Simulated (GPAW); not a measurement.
# Sn chain with an O atom bridging one bond: current against bias, fitted and tested on a withheld row

System: Sn chain with an O atom bridging one bond, 10 Sn and 1 O in the cell. Cell as run: a = 9.000, b = 9.000, c = 27.700 Å, angles 90.0, 90.0, 90.0°, 11 atoms. From the study “Settings that the conductance of a Sn chain with an O atom bridging one bond needs”.

Method: GPAW LCAO, PAW setups; Landauer transmission from Green's functions with principal layers (ASE), zero bias; GPAW LCAO, PAW setups; Landauer transmission from Green's functions with principal layers (ASE), zero bias (GPAW 26.7.0). Settings shared by all rows: szp(dzp) basis, PBE, grid spacing 0.18 Å, smearing width 0.1 eV, energies (-2, 2, 0.05) eV, broadening 0.0001 eV, 1×1×3 SCF mesh, 14 k-points along the leads, period 8.25 Å, temperature 500 K. The geometry was built from estimated bond lengths and not relaxed, so the numbers describe this model structure. Spin-orbit coupling is left out, which matters for the heavy atoms here. The currents use the zero-bias T(E) throughout, which holds only while the bias is small against the distance to the nearest feature.

Current through one cell, from the zero-bias transmission. not self-consistent under bias; the bias window is split evenly.

The table, with one value held back:

| bias (V) | current (μA) |
| --- | --- |
| 0.1 | 7.8 |
| 0.2 | 15.6 |
| 0.5 | 38.6 |
| 1 | ? |
| 1.5 | 105.7 |
| 2 | 129.3 |

Choose a law, fit it, and give the withheld current (bias = 1 V).

**Law.** With a transmission fixed at zero bias and a window split evenly, the current is odd in the bias: the first term is the conductance and the next ones follow the change of the transmission across the window. In symbols, I = c1 V + c3 V³ + c5 V⁵, with current in μA.

**Fit.** Least squares on 5 rows gives c1 = 78.063, c3 = -3.4058 and c5 = 0.013154.

| bias (V) | computed | fit | computed − fit |
| --- | --- | --- | --- |
| 0.1 | 7.8 | 7.80 | 0.00 |
| 0.2 | 15.6 | 15.59 | 0.01 |
| 0.5 | 38.6 | 38.61 | -0.01 |
| 1.5 | 105.7 | 105.70 | 0.00 |
| 2 | 129.3 | 129.30 | 0.00 |

In this fit the linear term is a conductance of 1.01 G₀ (G₀ = 77.48 μS).

**Prediction.** At bias = 1 V the law predicts 74.67 μA. The computed value is 74.8 μA, 0.13 above the prediction (0.2 % of it). The row lies between fitted rows, so this is an interpolation.

Cost of the run (GPAW, transmission, PBE, LCAO, Sn10O, 11 atoms, k-mesh 1×1×3, basis szp(dzp), transverse mesh 1×1): 52 s of wall time on 2 threads of Intel Xeon 6975P-C (Granite Rapids), shared host.

[Hosts, paths, dates, database ids (printed as entryN), source tags and the programs' standing remarks are cut or masked in the printed files.]
